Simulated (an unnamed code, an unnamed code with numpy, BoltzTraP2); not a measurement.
# KCuCl2 (invented, CuAu-ordered zincblende type): band edges, effective masses and transport, part 3 of 4

Aim: where do the bands of KCuCl2 (invented, CuAu-ordered zincblende type) have their extrema, how heavy are electrons and holes, and what Seebeck coefficient follows?

unnamed code; DFT PBEsol, scalar-relativistic, plane waves, PAW.

So far, gap on the ground-state mesh (eV): step 2 (a first look on a coarse mesh) 1.16; step 3 (relaxing cell and atoms) 1.32; step 4 (relaxing cell and atoms, k-mesh 6×6×6, smearing width 0.02 eV) 1.32. The relaxed cell has a = 4.174, c = 6.242 Å (conventional setting).

## 8. Search between mesh points

The input, input.yaml:

```yaml
crystal:
  lattice:
    - [4.1743593572, 0.0, 0.0]
    - [0.0, 4.1743593572, 0.0]
    - [0.0, 0.0, 6.2416926783]
  atoms:
    - { symbol: K, position: [0.0, 0.0, 0.0] }
    - { symbol: Cu, position: [0.5, 0.5, 0.5] }
    - { symbol: Cl, position: [0.0, 0.5, 0.3317802322] }
    - { symbol: Cl, position: [0.5, 0.0, 0.6682197678] }
kpoints:
  mp_grid: { grid: [6, 6, 6] }
hamiltonian:
  xc: pbesol
scf:
  occupations: { method: gaussian, width: 0.01 }
  n_extra_bands: 10
output:
  eigenvalues: true
  eigenstates:
    kpoints:
      - [0.102342258, 0.102342258, 0.0]
      - [0.113488699, 0.102342258, 0.0]
      - [0.102342258, 0.113488699, 0.0]
      - [0.102342258, 0.102342258, 0.016666667]
      - [0.110223982, 0.110223982, 0.0]
      - [0.110223982, 0.094460535, 0.0]
      - [0.110223982, 0.102342258, 0.011785113]
      - [0.110223982, 0.102342258, -0.011785113]
      [... 30 more points cut here ...]
checkpoint:
  read: start.run
  write: ck
  compress: false
  write_wavefunctions: false
  write_every: 100000
```

On the command line:

```bash
dft run input.yaml --threads 2 --pin off --max-ram 5120MiB --backend cpu --events-out ev --progress --plain --runs-dir out
```

Numbers of over 12 decimals in the logs are rounded to 6 here.

Output:

```text
[...]
Crystal: 4 atoms, lattice volume = 108.763 Å³
Basis set: ecut = 420 eV, 2125 PW (Γ)
Bands: 31, of which v1, the nominal top of the filled ones, is band 21 counted from 1 (20 counted from 0)
Symmetry: 8 space group operations
[...]
k-points: 40 of 216 (time reversal used)
[...]
--- Band table (eV; the first three rows and the last of 40) ---
  k-point 0: bands = [... 17 lower, 3.4491, 4.1988, 4.1988, 4.2977, 5.6478, 7.5955, 9.3665, 9.5658, ... 6 higher]
  k-point 1: bands = [... 17 lower, 3.4422, 4.2046, 4.2046, 4.2613, 5.8781, 7.6743, 9.3206, 9.4976, ... 6 higher]
  k-point 2: bands = [... 17 lower, 3.4297, 4.2091, 4.2164, 4.2164, 6.4454, 7.6768, 9.0006, 9.8019, ... 6 higher]
  k-point 39: bands = [... 17 lower, 3.2124, 3.2124, 3.7376, 3.8697, 8.7768, 8.8724, 8.8724, 10.5846, ... 6 higher]
[key lines of the parts left out:]
SCF converged after 3 iterations
Free energy (F): -10230.636456 eV
Fermi energy:    4.988349 eV
```

Run time: 7.9 s. Hardware: 2 threads of Intel Xeon Platinum 8488C (Sapphire Rapids), shared host; peak memory 0.42 GiB.

## 9. Effective masses

Central differences along 13 directions give the curvature at each extremum. Two step lengths are used, which the caption names.

input.yaml, the sections that differ from step 8:

```yaml
output:
  eigenvalues: true
  eigenstates:
    kpoints:
      - [0.0, 0.0, 0.0]
      - [0.005314959, 0.0, 0.0]
      - [0.0, 0.005314959, 0.0]
      - [0.0, 0.0, 0.00794717]
      - [0.003758244, 0.003758244, 0.0]
      - [0.003758244, -0.003758244, 0.0]
      - [0.003758244, 0.0, 0.005619498]
      - [0.003758244, 0.0, -0.005619498]
      [... 151 more points cut here ...]
# crystal, kpoints, hamiltonian, scf, checkpoint: as in step 8
```

Output:

```text
[...]
Crystal: 4 atoms, lattice volume = 108.763 Å³
Basis set: ecut = 420 eV, 2125 PW (Γ)
Bands: 31, of which v1, the nominal top of the filled ones, is band 21 counted from 1 (20 counted from 0)
Symmetry: 8 space group operations
[...]
k-points: 40 of 216 (time reversal used)
[...]
SCF iter   3: F=-10230.636456 eV  HF=-10230.636456 eV  |F-HF|=7.77e-10  |Δ(HF+E_count)|=  2.24e-10  Δρ=2.45e-7  dr2=1.20e-10  ethr=2.11e-12  ⟨swp⟩=1.0  Hψ=3065  notcnv=0
SCF 1 converged in 3 iterations: F = -10230.636456 eV  dr2 = 1.20e-10
[...]
SCF converged after 3 iterations
Free energy (F): -10230.636456 eV
[...]
Internal energy: -10230.636456 eV  (E = F + TS)
E sigma→0 (E₀):  -10230.636456 eV
Fermi energy:    4.988349 eV
[...]
--- Band table (eV; the first three rows and the last of 40) ---
  k-point 0: bands = [... 17 lower, 3.4491, 4.1988, 4.1988, 4.2977, 5.6478, 7.5955, 9.3665, 9.5658, ... 6 higher]
  k-point 1: bands = [... 17 lower, 3.4422, 4.2046, 4.2046, 4.2613, 5.8781, 7.6743, 9.3206, 9.4976, ... 6 higher]
  k-point 2: bands = [... 17 lower, 3.4297, 4.2091, 4.2164, 4.2164, 6.4454, 7.6768, 9.0006, 9.8019, ... 6 higher]
  k-point 39: bands = [... 17 lower, 3.2124, 3.2124, 3.7376, 3.8697, 8.7768, 8.8724, 8.8724, 10.5846, ... 6 higher]
```

Wall time 18 s (2 threads); peak memory 0.57 GiB; 36 s of CPU time.

Numbers from this step:

- gap: 1.294 eV
- least direct gap at the extrema: 1.350 eV

Principal masses from central differences at 0.008 and 0.03 1/Å; none where several bands meet, where no mass tensor could be fitted or where the gap at the point is too small for a parabola. Band extrema:

| band | point | k1 | k2 | k3 | valleys in the zone | degeneracy | E - E_VBM (eV) | direct gap there (eV) | m1 (m_e) | m2 (m_e) | m3 (m_e) | DOS mass of one valley (m_e) | conductivity mass (m_e) | non-parabolicity (1/eV) |
| --- | --- | --- | --- | --- | --- | --- | --- | --- | --- | --- | --- | --- | --- | --- |
| conduction | Γ | 0 | 0 | 0 | 1 | 1 | 1.294 | 1.35 | 0.39 | 0.39 | 0.437 | 0.405 | 0.404 | - |
| valence | Γ-M 0.20 | 0.1007 | 0.1007 | 0 | 4 | 1 | 0 | 1.697 | 2.04 | 3 | 11.3 | 4.11 | 3.29 | - |
| valence | (0.12,0.12,-0.5) | 0.1245 | 0.1245 | -0.5 | 4 | 1 | -0.0089 | 3.067 | 1.65 | 5.17 | 64.8 | 8.21 | 3.68 | - |

Cartesian directions of the cell. Directional masses, by row:

| band | point | branch from the edge | offset from the edge (eV) | m along 100 (m_e) | m along 010 (m_e) | m along 001 (m_e) | m along 110 (m_e) | m along 101 (m_e) | m along 011 (m_e) | m along 111 (m_e) |
| --- | --- | --- | --- | --- | --- | --- | --- | --- | --- | --- |
| conduction | Γ | 1 | 0 | 0.39 | 0.39 | 0.437 | 0.39 | 0.412 | 0.412 | 0.404 |
| valence | Γ-M 0.20 | 1 | 0 | 2.44 | 2.44 | 11.4 | 2.04 | 4 | 4 | 2.8 |
| valence | (0.12,0.12,-0.5) | 1 | 0 | 2.51 | 2.51 | - | 1.65 | 4.82 | 4.82 | 2.44 |

The refined gap is 1.294 eV, 25 meV under the value on the ground-state mesh, which misses an extremum.

## 10. Transport from the interpolated bands

Boltzmann transport with one relaxation time: doping only moves the chemical potential, and τ drops out of the Seebeck and Hall coefficients.

This step: DFT PBEsol, scalar-relativistic, plane waves, PAW (unnamed code with numpy post-processing).

Numbers from this step:

```
hole density-of-states mass at 300 K     : 16.6 m_e, all valleys
electron density-of-states mass at 300 K : 0.411 m_e, all valleys; rough where light
gap used                                 : 1.294 eV
```

Rigid bands, constant relaxation time; rows that the mesh does not resolve are left out; y agrees with x. Transport, by row, the first 40 of 48 rows:

| T (K) | doping (cm^-3, + holes) | mu - E_VBM (eV) | S x (uV/K) | S z (uV/K) | sigma/tau x (1/(Ω m s)) | sigma/tau z (1/(Ω m s)) | kappa_e/tau x (W/(m K s)) | kappa_e/tau z (W/(m K s)) | S² sigma/tau x (W/(m K² s)) | S² sigma/tau z (W/(m K² s)) | R_H, B along z (cm³/C) | Lorenz number (1e-8 V²/K²) | conductivity mass (m_e) | minority/majority carriers | mean S with tau ~ 1/DOS (uV/K) |
| --- | --- | --- | --- | --- | --- | --- | --- | --- | --- | --- | --- | --- | --- | --- | --- |
| 300 | -1.00e21 | 2.015 | -14.8 | -13.4 | 4.74e19 | 4.36e19 | 3.46e14 | 3.19e14 | 1.03e10 | 7.80e9 | -0.00611 | 2.43 | 0.61 | 2.40e-34 | -3.9 |
| 300 | -3.00e20 | 1.651 | -29.7 | -31.1 | 1.72e19 | 1.60e19 | 1.24e14 | 1.15e14 | 1.51e10 | 1.55e10 | -0.0207 | 2.4 | 0.502 | 1.00e-27 | -15.5 |
| 300 | -1.00e20 | 1.472 | -58.6 | -59.6 | 6.33e18 | 5.68e18 | 4.36e13 | 3.94e13 | 2.17e10 | 2.02e10 | -0.0624 | 2.3 | 0.461 | 3.10e-24 | -36 |
| 300 | -3.00e19 | 1.37 | -115.9 | -115.5 | 2.01e18 | 1.79e18 | 1.26e13 | 1.14e13 | 2.70e10 | 2.39e10 | -0.208 | 2.1 | 0.437 | 5.40e-22 | -79.5 |
| 300 | -1.00e19 | 1.318 | -191.1 | -189.9 | 6.84e17 | 6.14e17 | 4.00e12 | 3.61e12 | 2.50e10 | 2.22e10 | -0.624 | 1.95 | 0.427 | 1.20e-20 | -145.2 |
| 300 | -3.00e18 | 1.278 | -286.8 | -285.5 | 2.07e17 | 1.86e17 | 1.17e12 | 1.05e12 | 1.70e10 | 1.52e10 | -2.08 | 1.88 | 0.423 | 2.00e-19 | -236.2 |
| 300 | -1.00e18 | 1.246 | -379 | -377.8 | 6.91e16 | 6.24e16 | 3.86e11 | 3.47e11 | 9.92e9 | 8.90e9 | -6.24 | 1.86 | 0.421 | 2.00e-18 | -326.9 |
| 300 | -1.00e17 | 1.186 | -576.3 | -575.1 | 6.92e15 | 6.25e15 | 3.84e10 | 3.45e10 | 2.30e9 | 2.07e9 | -62.4 | 1.85 | 0.421 | 2.00e-16 | -523.5 |
| 300 | 1.00e17 | 0.2518 | 1000 | 962.2 | 6.17e14 | 2.36e13 | 2.34e9 | 47600000 | 6.18e8 | 21900000 | 12.8 | 1.25 | 6.72 | 2.10e-16 | 1003 |
| 300 | 1.00e18 | 0.1922 | 801.8 | 763.8 | 6.17e15 | 2.36e14 | 2.34e10 | 4.75e8 | 3.97e9 | 1.38e8 | 1.28 | 1.25 | 6.72 | 2.10e-18 | 804.3 |
| 300 | 3.00e18 | 0.1638 | 707.1 | 669.1 | 1.85e16 | 7.08e14 | 7.01e10 | 1.43e9 | 9.26e9 | 3.17e8 | 0.426 | 1.25 | 6.72 | 2.30e-19 | 709.6 |
| 300 | 1.00e19 | 0.1327 | 603.3 | 565.3 | 6.17e16 | 2.36e15 | 2.34e11 | 4.75e9 | 2.25e10 | 7.53e8 | 0.127 | 1.25 | 6.72 | 2.10e-20 | 605.9 |
| 300 | 3.00e19 | 0.1041 | 508.7 | 470.6 | 1.85e17 | 7.05e15 | 7.02e11 | 1.42e10 | 4.78e10 | 1.56e9 | 0.0416 | 1.25 | 6.73 | 2.30e-21 | 511.4 |
| 300 | 1.00e20 | 0.0726 | 405 | 366.8 | 6.13e17 | 2.32e16 | 2.34e12 | 4.73e10 | 1.01e11 | 3.13e9 | 0.0117 | 1.26 | 6.77 | 2.00e-22 | 408.2 |
| 300 | 3.00e20 | 0.043 | 310.6 | 271.9 | 1.81e18 | 6.76e16 | 7.09e12 | 1.40e11 | 1.75e11 | 4.99e9 | 0.00315 | 1.29 | 6.86 | 2.10e-23 | 314.9 |
| 300 | 1.00e21 | 0.0074 | 208 | 166.9 | 5.77e18 | 2.03e17 | 2.43e13 | 4.50e11 | 2.50e11 | 5.64e9 | 1.37e-4 | 1.39 | 7.19 | 1.60e-24 | 215.8 |
| 600 | -1.00e21 | 2.011 | -29.4 | -27.7 | 4.72e19 | 4.34e19 | 6.79e14 | 6.29e14 | 4.08e10 | 3.34e10 | -0.00612 | 2.4 | 0.613 | 4.70e-17 | -8.4 |
| 600 | -3.00e20 | 1.644 | -58.6 | -60.4 | 1.70e19 | 1.59e19 | 2.34e14 | 2.16e14 | 5.84e10 | 5.80e10 | -0.0207 | 2.28 | 0.508 | 1.90e-13 | -31.8 |
| 600 | -1.00e20 | 1.46 | -109.1 | -111.3 | 6.20e18 | 5.61e18 | 7.83e13 | 7.19e13 | 7.38e10 | 6.95e10 | -0.0624 | 2.11 | 0.469 | 2.00e-11 | -72.8 |
| 600 | -3.00e19 | 1.343 | -189.4 | -190.6 | 1.94e18 | 1.74e18 | 2.27e13 | 2.08e13 | 6.96e10 | 6.33e10 | -0.208 | 1.96 | 0.451 | 6.50e-10 | -143.6 |
| 600 | -1.00e19 | 1.268 | -276 | -276.6 | 6.57e17 | 5.90e17 | 7.39e12 | 6.77e12 | 5.00e10 | 4.51e10 | -0.625 | 1.89 | 0.444 | 8.10e-9 | -225.7 |
| 600 | -3.00e18 | 1.2 | -376.7 | -377.1 | 1.98e17 | 1.78e17 | 2.20e12 | 2.01e12 | 2.81e10 | 2.53e10 | -2.08 | 1.86 | 0.442 | 1.00e-7 | -324.6 |
| 600 | -1.00e18 | 1.141 | -470.5 | -470.9 | 6.61e16 | 5.94e16 | 7.30e11 | 6.68e11 | 1.46e10 | 1.32e10 | -6.25 | 1.85 | 0.441 | 9.50e-7 | -417.8 |
| 600 | -1.00e17 | 1.022 | -668.5 | -668.9 | 6.62e15 | 5.95e15 | 7.31e10 | 6.68e10 | 2.96e9 | 2.66e9 | -62.5 | 1.85 | 0.441 | 9.60e-5 | -615.6 |
| 600 | 1.00e17 | 0.5433 | 1064 | 901.1 | 5.17e14 | 1.37e13 | 7.00e9 | 2.07e9 | 5.85e8 | 11100000 | -11.5 | 2.55 | 8.06 | 9.60e-5 | 637.4 |
| 600 | 1.00e18 | 0.4242 | 868.3 | 804.7 | 5.17e15 | 1.31e14 | 4.56e10 | 8.04e8 | 3.90e9 | 85100000 | -1.05 | 1.47 | 8.08 | 9.60e-7 | 881.5 |
| 600 | 3.00e18 | 0.3674 | 773.6 | 711 | 1.55e16 | 3.94e14 | 1.36e11 | 1.85e9 | 9.28e9 | 1.99e8 | -0.351 | 1.46 | 8.08 | 1.10e-7 | 791.6 |
| 600 | 1.00e19 | 0.3051 | 669.9 | 607.3 | 5.17e16 | 1.31e15 | 4.54e11 | 5.96e9 | 2.32e10 | 4.84e8 | -0.106 | 1.46 | 8.08 | 9.60e-9 | 688.4 |
| 600 | 3.00e19 | 0.2482 | 575.2 | 512.6 | 1.55e17 | 3.93e15 | 1.36e12 | 1.78e10 | 5.13e10 | 1.03e9 | -0.0355 | 1.46 | 8.08 | 1.10e-9 | 593.9 |
| 600 | 1.00e20 | 0.1855 | 471.6 | 408.7 | 5.16e17 | 1.30e16 | 4.55e12 | 5.96e10 | 1.15e11 | 2.17e9 | -0.0109 | 1.46 | 8.1 | 9.50e-11 | 490.3 |
| 600 | 3.00e20 | 0.1274 | 377.2 | 313.6 | 1.54e18 | 3.82e16 | 1.37e13 | 1.80e11 | 2.19e11 | 3.76e9 | -0.00391 | 1.48 | 8.14 | 1.00e-11 | 396.1 |
| 600 | 1.00e21 | 0.0603 | 274.4 | 208.2 | 5.05e18 | 1.19e17 | 4.66e13 | 6.16e11 | 3.80e11 | 5.14e9 | -0.00143 | 1.53 | 8.27 | 8.50e-13 | 294.1 |
| 900 | -1.00e21 | 2.003 | -43.9 | -42.5 | 4.68e19 | 4.31e19 | 9.87e14 | 9.17e14 | 9.01e10 | 7.77e10 | -0.00613 | 2.35 | 0.619 | 3.30e-11 | -13.9 |
| 900 | -3.00e20 | 1.632 | -85.7 | -87.2 | 1.67e19 | 1.56e19 | 3.28e14 | 3.02e14 | 1.23e11 | 1.19e11 | -0.0208 | 2.17 | 0.517 | 1.30e-8 | -49.1 |
| 900 | -1.00e20 | 1.437 | -149.3 | -151.9 | 6.03e18 | 5.50e18 | 1.08e14 | 9.98e13 | 1.34e11 | 1.27e11 | -0.0625 | 2 | 0.481 | 4.90e-7 | -105.3 |
| 900 | -3.00e19 | 1.298 | -238.7 | -240.9 | 1.87e18 | 1.70e18 | 3.18e13 | 2.93e13 | 1.07e11 | 9.84e10 | -0.209 | 1.9 | 0.466 | 9.70e-6 | -188.8 |
| 900 | -1.00e19 | 1.2 | -328.7 | -330.7 | 6.32e17 | 5.71e17 | 1.05e13 | 9.68e12 | 6.82e10 | 6.24e10 | -0.626 | 1.86 | 0.461 | 1.00e-4 | -276.5 |
| 900 | -3.00e18 | 1.101 | -430.5 | -432.5 | 1.90e17 | 1.72e17 | 3.19e12 | 2.90e12 | 3.53e10 | 3.22e10 | -2.08 | 1.86 | 0.459 | 0.0012 | -377.5 |
| 900 | -1.00e18 | 1.016 | -522.4 | -525.8 | 6.42e16 | 5.80e16 | 1.22e12 | 9.77e11 | 1.75e10 | 1.60e10 | -6.18 | 2.04 | 0.458 | 0.011 | -470.5 |
| 900 | -1.00e17 | 0.8757 | -622.8 | -679.2 | 1.10e16 | 9.64e15 | 1.15e12 | 1.79e11 | 4.27e9 | 4.45e9 | -35.1 | 8.7 | - | 0.4 | -624.5 |

Mean of the diagonal. Table of Seebeck coefficient by p-type doping:

| p-type doping (cm^-3) | 300 K (μV/K) | 600 K (μV/K) | 900 K (μV/K) |
| --- | --- | --- | --- |
| 1.0e17 | 988 | 1009 | -558 |
| 1.0e18 | 789 | 847 | 222 |
| 3.0e18 | 694 | 753 | 515 |
| 1.0e19 | 591 | 649 | 646 |
| 3.0e19 | 496 | 554 | 586 |
| 1.0e20 | 392 | 451 | 486 |
| 3.0e20 | 298 | 356 | 392 |
| 1.0e21 | 194 | 252 | 289 |

The density of states has structure finer than the step of the table below, so its rows give means over 0.1 eV, whole bins alone (the curve runs from -1.5 to 2.78 eV). Peaks (eV: height): -1.12: 23.3, -1.00: 17.5, -0.94: 20.2, -0.76: 8.94, -0.56: 13.1, -0.10: 10.2.

Table of density of states by energy, zero at the valence-band maximum; means over each step:

| energy (eV) | density of states (states/eV/cell) |
| --- | --- |
| -1.3 | 0 |
| -1.2 | 0.970 |
| -1.1 | 15.7 |
| -1.0 | 14.4 |
| -0.9 | 12.9 |
| -0.8 | 5.34 |
| -0.7 | 5.90 |
| -0.6 | 7.49 |
| -0.5 | 7.90 |
| -0.4 | 6.08 |
| -0.3 | 5.69 |
| -0.2 | 5.77 |
| -0.1 | 7.75 |
| 0.0 | 4.06 |
| 0.1 | 0 |
| 0.2 | 0 |
| 0.3 | 0 |
| 0.4 | 0 |
| 0.5 | 0 |
| 0.6 | 0 |
| 0.7 | 0 |
| 0.8 | 0 |
| 0.9 | 0 |
| 1.0 | 0 |
| 1.1 | 0 |
| 1.2 | 0 |
| 1.3 | 0.0174 |
| 1.4 | 0.0680 |
| 1.5 | 0.103 |
| 1.6 | 0.133 |
| 1.7 | 0.165 |
| 1.8 | 0.199 |
| 1.9 | 0.229 |
| 2.0 | 0.265 |
| 2.1 | 0.312 |
| 2.2 | 0.347 |
| 2.3 | 0.394 |
| 2.4 | 0.436 |
| 2.5 | 0.489 |
| 2.6 | 0.566 |
| 2.7 | 0.673 |

The hot, lightly doped rows show conduction by both carriers. Its onset is set by the gap, which a semilocal level does not get right.

Settings: bands on 14×14×10 points, 1389 star functions (5 a point), sums on 81×81×55; no shift of the gap.

The thermal density-of-states mass of electrons, 0.41 mₑ, agrees with 0.41 mₑ from the curvature and the valley count.

(Part 3 of 4 ends here.)

[Launcher and loader lines and one remark on files are left out of these logs.]

[Logs are printed without paths, hosts, clocks, repeated set-up lines and the standing remarks that a program may print on its own settings, such as how far it seeks lower states.]

[Hosts, paths, dates, database ids (printed as entryN), source tags and the programs' standing remarks are cut or masked in the printed files.]
